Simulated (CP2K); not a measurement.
## Near-edge X-ray absorption of dimethyl sulfone by TDDFT

Aim: the absorption lines of gas-phase dimethyl sulfone (C K edge), atom by atom, and how they depend on functional, basis and the core-level correction.

Program: CP2K 2026.2. Level of theory: linear-response TDDFT with core-valence separation, all-electron GAPW. Results are calculated unless marked as measured.

## 1. Set-up

Bond lengths: C1–S2 1.776 Å, S2–C3 1.776 Å, S2–O4 1.450 Å, S2–O5 1.450 Å, C1–H6 1.092 Å, C1–H7 1.092 Å, C1–H8 1.092 Å, C3–H9 1.092 Å, C3–H10 1.091 Å, C3–H11 1.092 Å. Angles: C1–S2–C3 103.0°, C1–S2–O4 107.8°, C1–S2–O5 107.8°, C3–S2–O4 107.8°, C3–S2–O5 107.8°, O4–S2–O5 121.0°, S2–C1–H6 108.9°, S2–C1–H7 108.2°, S2–C1–H8 108.9°, H6–C1–H7 110.0°, H6–C1–H8 110.8°, H7–C1–H8 110.0°, S2–C3–H9 108.2°, S2–C3–H10 108.9°.

## 2. Relaxing the start structure

The start structure is a rough guess, built from the bonding pattern.

run.inp reads:

```
&GLOBAL
  PROJECT mol
  RUN_TYPE GEO_OPT
  PRINT_LEVEL LOW
  PREFERRED_DIAG_LIBRARY SCALAPACK
&END GLOBAL
&MOTION
  &GEO_OPT
    OPTIMIZER BFGS
    MAX_ITER 60
    MAX_FORCE 6.0E-4
    MAX_DR 6.0E-3
    RMS_DR 3.0E-3
  &END GEO_OPT
&END MOTION
&FORCE_EVAL
  &DFT
    BASIS_SET_FILE_NAME BASIS_MOLOPT_UZH
    POTENTIAL_FILE_NAME POTENTIAL_UZH
    CHARGE 0
    &MGRID
      CUTOFF 320
      REL_CUTOFF 40
    &END MGRID
    &SCF
      EPS_SCF 1.0E-6
      MAX_SCF 60
    &END SCF
    &XC
      &XC_FUNCTIONAL PBE
      &END XC_FUNCTIONAL
    &END XC
  &END DFT
  &SUBSYS
    &CELL
      ABC 12 12 12
      PERIODIC XYZ
    &END CELL
    &TOPOLOGY
      &CENTER_COORDINATES
      &END CENTER_COORDINATES
    &END TOPOLOGY
    &COORD
      C     1.297200    0.589300   -0.040000
      S     0.072500   -0.615600   -0.489500
      C    -1.355100   -0.097600    0.431000
      O     0.497900   -1.898300    0.035400
      O    -0.222000   -0.444900   -1.898800
      H     0.945000    1.578400   -0.338400
      H     2.222600    0.347000   -0.566500
      H     1.457600    0.543700    1.038700
      H    -2.170300   -0.790800    0.213600
      H    -1.629000    0.911700    0.118700
      H    -1.116400   -0.123000    1.495800
    &END COORD
    &KIND C
      BASIS_SET TZV2P-MOLOPT-PBE-GTH-q4
      POTENTIAL GTH-PBE-q4
    &END KIND
    &KIND S
      BASIS_SET TZV2P-MOLOPT-PBE-GTH-q6
      POTENTIAL GTH-PBE-q6
    &END KIND
    &KIND O
      BASIS_SET TZV2P-MOLOPT-PBE-GTH-q6
      POTENTIAL GTH-PBE-q6
    &END KIND
    &KIND H
      BASIS_SET TZV2P-MOLOPT-PBE-GTH-q1
      POTENTIAL GTH-PBE-q1
    &END KIND
  &END SUBSYS
&END FORCE_EVAL
```

On the command line:

```
> OMP_NUM_THREADS=4 cp2k.psmp -i run.inp -o run.out
```

Numbers of over 12 decimals in the logs are rounded to 6 here.

What it wrote:

```text
 [... set-up and first SCF ...]
    15 DIIS/Diag.  0.34E-06    0.5     0.00000017       -57.2030624611 -1.29E-12
  *** SCF run converged in    15 steps ***
  Electronic density on regular grids:        -31.9999999954        0.0000000046
  Core density on regular grids:               31.9999999980       -0.0000000020
  Total charge density on r-space grids:        0.0000000026
  Total charge density g-space grids:           0.0000000026
  Overlap energy of the core charge distribution:               2.30921e-06
[...]
Total charge density on r-space grids:        0.0000000685
  Total charge density g-space grids:           0.0000000685
  Overlap energy of the core charge distribution:               2.05871e-06
  Self energy of the core charge distribution:               -142.357522
  Core Hamiltonian energy:                                     40.727552
  Hartree energy:                                              59.458564
  Exchange-correlation energy:                                -15.032848
  Total energy:                                               -57.204253
 ENERGY| Total FORCE_EVAL ( QS ) energy [hartree]            -57.204253
```

Run time: 91 s. Hardware: 4 threads of Arm Neoverse V2, shared host; peak memory 0.96 GiB; 4.5 min of CPU time.

The optimisation converged. Bond lengths (Å): C1–S2 1.792, S2–C3 1.792, S2–O4 1.453, S2–O5 1.454, C–H 1.096.

## 3. C K edge, PBEh(45%), aug-cc-pVDZ

One atom of each bonding pattern is excited: C1 (bonded to S and 3 H), counted 2 times.

run.inp reads:

```
&GLOBAL
  PROJECT mol
  RUN_TYPE ENERGY
  PRINT_LEVEL LOW
  PREFERRED_DIAG_LIBRARY SCALAPACK
&END GLOBAL
&FORCE_EVAL
  &DFT
    BASIS_SET_FILE_NAME EMSL_BASIS_SETS
    POTENTIAL_FILE_NAME POTENTIAL
    AUTO_BASIS RI_XAS MEDIUM
    CHARGE 0
    &MGRID
      CUTOFF 300
      REL_CUTOFF 50
      NGRIDS 5
    &END MGRID
    &QS
      METHOD GAPW
    &END QS
    &POISSON
      PERIODIC NONE
      PSOLVER WAVELET
    &END POISSON
    &SCF
      SCF_GUESS ATOMIC
      EPS_SCF 1.0E-07
      MAX_SCF 60
    &END SCF
    &XC
      &XC_FUNCTIONAL
        &HYB_GGA_XC_PBEH
          _BETA 0.45
        &END HYB_GGA_XC_PBEH
      &END XC_FUNCTIONAL
      &HF
        FRACTION 0.45
        &MEMORY
          MAX_MEMORY 6000
        &END MEMORY
      &END HF
    &END XC
    &XAS_TDP
      &DONOR_STATES
        DEFINE_EXCITED BY_INDEX
        ATOM_LIST 1
        STATE_TYPES 1s
        N_SEARCH 9
        LOCALIZE
      &END DONOR_STATES
      TAMM_DANCOFF T
      N_EXCITED 30
      GRID C 150 200
      &KERNEL
        RI_REGION 3
        &XC_FUNCTIONAL
          &HYB_GGA_XC_PBEH
            _BETA 0.45
          &END HYB_GGA_XC_PBEH
        &END XC_FUNCTIONAL
        &EXACT_EXCHANGE
          FRACTION 0.45
        &END EXACT_EXCHANGE
      &END KERNEL
    &END XAS_TDP
    &LOCALIZE
    &END LOCALIZE
  &END DFT
  &SUBSYS
    &CELL
      ABC 13 13 13
      PERIODIC NONE
    &END CELL
    &TOPOLOGY
      &CENTER_COORDINATES
      &END CENTER_COORDINATES
    &END TOPOLOGY
    &COORD
      C     1.310187    0.612371   -0.032383
      S     0.078554   -0.611136   -0.477476
      C    -1.376571   -0.097037    0.432862
      O     0.507691   -1.891530    0.059517
      O    -0.204296   -0.466944   -1.896559
      H     0.974607    1.605676   -0.350850
      H     2.217236    0.327234   -0.579357
      H     1.491905    0.573028    1.047348
      H    -2.154548   -0.827644    0.179548
      H    -1.679886    0.905095    0.109978
      H    -1.164879   -0.129114    1.507373
    &END COORD
    &KIND C
      BASIS_SET aug-cc-pVDZ
      POTENTIAL ALL
    &END KIND
    &KIND S
      BASIS_SET aug-cc-pVDZ
      POTENTIAL ALL
    &END KIND
    &KIND O
      BASIS_SET aug-cc-pVDZ
      POTENTIAL ALL
    &END KIND
    &KIND H
      BASIS_SET aug-cc-pVDZ
      POTENTIAL ALL
    &END KIND
  &END SUBSYS
&END FORCE_EVAL
```

What it wrote:

```text
[banner, memory and clock lines left out]
 [... set-up lines ...]
 [... banner ...]
 TOTAL NUMBERS AND MAXIMUM NUMBERS
  Total number of            - Atomic kinds:                                   4
                             - Atoms:                                         11
                             - Shell sets:                                    70
                             - Shells:                                        77
                             - Primitive Cartesian functions:                134
                             - Cartesian basis functions:                    183
                             - Spherical basis functions:                    173
  Maximum angular momentum of the orbital basis functions:                     2
 SCF PARAMETERS         Density guess:                                    ATOMIC
                        max_scf:                                              60
                        max_scf_history:                                       0
                        max_diis:                                              4
                        eps_scf:                                        1.00E-07
                        eps_scf_history:                                0.00E+00
                        eps_diis:                                       1.00E-01
                        eps_eigval:                                     1.00E-05
                        level_shift [a.u.]:                             0.000000
                        Mixing method:                           DIRECT_P_MIXING
                        No outer SCF
 Extrapolation method: initial_guess
 Number of electrons:                                                         50
 Number of occupied orbitals:                                                 25
 Number of molecular orbitals:                                                25
 Number of orbital functions:                                                173
 Number of independent orbital functions:                                    173
 SCF WAVEFUNCTION OPTIMIZATION
  Step     Update method      Time    Convergence         Total energy    Change
     1 P_Mix/Diag. 0.40E+00    7.9     0.45065935      -629.5993174800 -6.30E+02
     2 P_Mix/Diag. 0.40E+00    1.3     0.25025753      -628.8207252218  7.79E-01
     3 P_Mix/Diag. 0.40E+00    1.4     0.15130602      -628.4580397372  3.63E-01
     4 P_Mix/Diag. 0.40E+00    1.3     0.09004028      -628.2820440406  1.76E-01
     5 DIIS/Diag.  0.58E-02    1.4     0.05311623      -628.1919467802  9.01E-02
     6 DIIS/Diag.  0.12E-02    1.4     0.00133551      -628.0796545195  1.12E-01
     7 DIIS/Diag.  0.51E-03    1.3     0.00107364      -628.0796600621 -5.54E-06
     8 DIIS/Diag.  0.78E-03    1.3     0.00055896      -628.0796610371 -9.75E-07
     9 DIIS/Diag.  0.68E-04    1.3     0.00006752      -628.0796618169 -7.80E-07
    10 DIIS/Diag.  0.34E-04    1.3     0.00001488      -628.0796618288 -1.19E-08
    11 DIIS/Diag.  0.19E-04    1.3     0.00000689      -628.0796618294 -5.89E-10
    12 DIIS/Diag.  0.80E-05    1.3     0.00000281      -628.0796618296 -1.41E-10
    13 DIIS/Diag.  0.10E-05    1.3     0.00000040      -628.0796618296 -3.62E-11
    14 DIIS/Diag.  0.66E-06    1.3     0.00000026      -628.0796618296  1.14E-13
    15 DIIS/Diag.  0.35E-06    1.3     0.00000012      -628.0796618296 -4.55E-13
    16 DIIS/Diag.  0.11E-06    1.3     0.00000005      -628.0796618296 -6.82E-13
  *** SCF run converged in    16 steps ***
  Electronic density on regular grids:        -35.6373694893       14.3626305107
  Core density on regular grids:               50.0000000000       -0.0000000000
  Hard and soft densities (Lebedev):         -167.8412919380     -153.4786618814
  Total Rho_soft + Rho1_hard - Rho1_soft      -49.9999995459
  Total charge density (r-space):               0.0000004541
  Total Rho_soft + Rho0_soft (g-space):         0.0000005516
  Overlap energy of the core charge distribution:               6.16676e-06
  Self energy of the core charge distribution:               -384.452070
  Core Hamiltonian energy:                                   -252.697056
  Hartree energy:                                             114.903279
  Exchange-correlation energy:                                -10.747318
  Hartree-Fock Exchange energy:                               -24.326951
  GAPW| Exc from hard and soft atomic rho1:                   -20.645123
  GAPW| local Eh = 1 center integrals:                        -50.114430
  Total energy:                                              -628.079662
  !===========================================================================!
  !                              XAS TDP                                      !
  !    Starting TDDFPT driven X-rays absorption spectroscopy calculations     !
  !===========================================================================!
  # Create and initialize the XAS_TDP environment
 LOCALIZE| The spread relative to a set of orbitals is computed
 LOCALIZE| Orbitals to be localized: Those with index between          1 and        9
 LOCALIZE| Spread defined by the Berry phase operator
 LOCALIZE| Optimal unitary transformation generated by Jacobi algorithm
  XAS_TDP| Reference calculation: Restricted Closed-Shell Kohn-Sham
  XAS_TDP| Tamm-Dancoff Approximation (TDA): On
  XAS_TDP| Transition Dipole Representation: VELOCITY
  XAS_TDP| EPS_PGF_XAS: 1.0E-05 (= EPS_PGF_ORB)
  XAS_TDP| EPS_FILTER: 1.0E-10
  XAS_TDP| Radial Grid(s) Info: Kind,  na,  nr
                                   C, 150, 200
  XAS_TDP| RI Region's Radius:  3.00 Ang
  XAS_TDP| XC Kernel Functional(s) used for the kernel:
 [... set-up lines ...]
  XAS_TDP| Exact Exchange Kernel: Yes
  EXACT_EXCHANGE| Scale: 0.450
  EXACT_EXCHANGE| Potential : Coulomb
  EXACT_EXCHANGE| EPS_SCREENING: 1.0E-08
  XAS_TDP| Overlap matrix occupation:  1.00
  # Localizing core orbitals for better identification
    Spread Functional     sum_in -w_i ln(|z_in|^2)    sum_in w_i(1-|z_in|^2)
                          sum_in w_i(1-|z_in|^2)/n
    Initial Spread (Berry) :                 1.9881972227        1.9777185013
                                             0.2197465001
    Localization by iterative Jacobi rotation
    Localization  for spin   1 converged in   2116 iterations
    Spread Functional     sum_in -w_i ln(|z_in|^2)    sum_in w_i(1-|z_in|^2)
                          sum_in w_i(1-|z_in|^2)/n
    Total Spread (Berry) :                   1.1094553491        1.1074566090
                                             0.1230507343
  # Diagonalize localized MOs wrt the KS matrix in the subspace of each excited
    atom for better donor state identification.
  # Assign the relevant subset of the    9  lowest energy MOs to excited atoms
                    Associated    Associated        Distance to   MO spread (Ang^2)
  Spin  MO index    atom index     atom kind    MO center (Ang)   -w_i ln(|z_ij|^2)
     1         4             1             C          7.573E-06           2.757E-02
  # Integrating the xc kernel on the atomic grids ...
      Excited atom, natoms in RI_REGION:
                 1                    8
  # Computing the RI 3-center Coulomb integrals ...
  # Computing the RI 3-center Exchange integrals for batch    1(/   1) of 1 atoms of kind: C
  # Start of calculations for donor state of type 1s for atom   1 of kind C
    The following localized MO(s) have been associated with the donor state(s)
    based on the overlap with the components of a minimal STO basis:
                                             Spin   MO index     overlap(sum)
                                                1          4          0.99211
    The next best overlap for spin 1 is 0.00000 for MO with index    1
    Mulliken population analysis retricted to the associated MO(s) yields:
                                                  Spin  MO index     charge
                                                     1         4      0.992
    Calculations done:
    First singlet XAS excitation energy (eV):                284.369498
  !===========================================================================!
  !     End of TDDFPT driven X-rays absorption spectroscopy calculations      !
  !===========================================================================!
 ENERGY| Total FORCE_EVAL ( QS ) energy [hartree]           -628.079662
```

It took 32 s on 4 threads; peak memory 1.8 GiB.

173 basis functions. The leading line of an atom is its first one with 35 % of the strongest within 2.5 eV of its lowest line over the strength cut. The first lines with a strength over 0.0015, states within 0.01 eV together:

```csv
atom,energy (eV),states,"strength, one atom"
"C1 (bonded to S and 3 H), 2 alike",284.37,1,0.0403
,284.76,1,0.0034
,285.32,1,0.0254
,285.41,1,0.0225
,286.60,1,0.0059
,287.00,1,0.0019
,287.24,1,0.0042
```

On this uncorrected scale the thresholds (GW2X ionisation energy less its shift, from the run below) lie at C1 287.2 eV; lines above them are discretised continuum.

Broadened with Gaussians of full width 0.5 eV, alike atoms added (oscillator strength per eV; rows of zeros left out):

```csv
E (eV),sum
283.75,0.002
284.00,0.034
284.25,0.129
284.50,0.131
284.75,0.047
285.00,0.054
285.25,0.156
285.50,0.142
285.75,0.036
286.00,0.006
286.25,0.009
286.50,0.021
286.75,0.023
287.00,0.024
287.25,0.034
287.50,0.047
287.75,0.062
288.00,0.070
288.25,0.083
288.50,0.049
288.75,0.021
289.00,0.020
289.25,0.011
289.50,0.007
289.75,0.009
290.00,0.005
290.25,0.002
290.50,0.002
290.75,0.002
291.00,0.008
291.25,0.018
291.50,0.018
291.75,0.006
292.00,0.002
292.25,0.007
```

## 4. GW2X correction, C K edge

Changed: GW2X switched on. The orbitals of the earlier run with this functional and basis are copied in, so most of the SCF is skipped.

run.inp: that of step 3 with these lines changed.

```diff
@@ -25,3 +25,3 @@
     &SCF
-      SCF_GUESS ATOMIC
+      SCF_GUESS RESTART
       EPS_SCF 1.0E-07
@@ -64,2 +64,4 @@
       &END KERNEL
+      &GW2X
+      &END GW2X
     &END XAS_TDP
```

What it wrote:

```text
 [... SCF ...]
 Total energy:                                              -628.079662
 [...]
  # Start of calculations for donor state of type 1s for atom   1 of kind C
    The following localized MO(s) have been associated with the donor state(s)
    based on the overlap with the components of a minimal STO basis:
                                             Spin   MO index     overlap(sum)
                                                1          4          0.99211
    The next best overlap for spin 1 is 0.00000 for MO with index    1
    Mulliken population analysis retricted to the associated MO(s) yields:
                                                  Spin  MO index     charge
                                                     1         4      0.992
    - GW2X correction for donor MO with spin  1 and MO index    4:
                             iteration                convergence (eV)
                                     1                       11.505111
                                     2                        1.493938
                                     3                        0.011915
                                     4                        0.000001
      Final GW2X shift for this donor MO (eV):   6.085849
    Calculations done:
    First singlet XAS excitation energy (eV):                290.455345
    Ionization potentials for XPS (GW2X):                    293.246381
  !===========================================================================!
  !     End of TDDFPT driven X-rays absorption spectroscopy calculations      !
  !===========================================================================!
 ENERGY| Total FORCE_EVAL ( QS ) energy [hartree]           -626.420162
```

Elapsed: 13 s, on 4 threads; peak memory 1.9 GiB.

The closing ENERGY line (-626.420 Ha) differs from the SCF total energy (-628.080 Ha); it is printed after the GW2X step and isn't used here.

Against PBEh(45%) in aug-cc-pVDZ, the leading line moves by +6.08 eV, to 290.45 eV.

```
atom  GW2X shift (eV)  core ionisation energy (eV)  leading line (eV)  term value (eV)
  C1             6.09                       293.25             290.45             2.80
```

## 5. Another functional, C K edge

Changed: functional from PBEh(45%) to PBE.

run.inp: that of step 3 with these lines changed.

```diff
@@ -31,12 +31,5 @@
       &XC_FUNCTIONAL
-        &HYB_GGA_XC_PBEH
-          _BETA 0.45
-        &END HYB_GGA_XC_PBEH
+        &PBE
+        &END PBE
       &END XC_FUNCTIONAL
-      &HF
-        FRACTION 0.45
-        &MEMORY
-          MAX_MEMORY 6000
-        &END MEMORY
-      &END HF
     &END XC
@@ -56,9 +49,5 @@
         &XC_FUNCTIONAL
-          &HYB_GGA_XC_PBEH
-            _BETA 0.45
-          &END HYB_GGA_XC_PBEH
+          &PBE
+          &END PBE
         &END XC_FUNCTIONAL
-        &EXACT_EXCHANGE
-          FRACTION 0.45
-        &END EXACT_EXCHANGE
       &END KERNEL
```

What it wrote:

```text
 [... SCF ...]
 Total energy:                                              -628.000507
 [...]
  # Start of calculations for donor state of type 1s for atom   1 of kind C
    The following localized MO(s) have been associated with the donor state(s)
    based on the overlap with the components of a minimal STO basis:
                                             Spin   MO index     overlap(sum)
                                                1          4          0.98897
    The next best overlap for spin 1 is 0.00000 for MO with index    1
    Mulliken population analysis retricted to the associated MO(s) yields:
                                                  Spin  MO index     charge
                                                     1         4      0.989
    Calculations done:
    First singlet XAS excitation energy (eV):                269.661465
  !===========================================================================!
  !     End of TDDFPT driven X-rays absorption spectroscopy calculations      !
  !===========================================================================!
 ENERGY| Total FORCE_EVAL ( QS ) energy [hartree]           -628.000507
```

It took 20 s on 4 threads; peak memory 1.2 GiB; 50 s of CPU time.

Against PBEh(45%) in aug-cc-pVDZ, the leading line moves by -13.94 eV, to 270.43 eV; the strength of C1's goes from 0.0403 to 0.0025, so the two may not be the same state. The next line of C1 over the strength cut lies 0.09 eV higher, against 0.39.

[end of part 1 of 2]

[Banner, clock and machine lines of the logs are left out without a mark of their own.]

[Logs are printed without paths, hosts, clocks, repeated set-up lines and the standing remarks that a program may print on its own settings, such as how far it seeks lower states.]

[Hosts, paths, dates, database ids (printed as entryN), source tags and the programs' standing remarks are cut or masked in the printed files.]
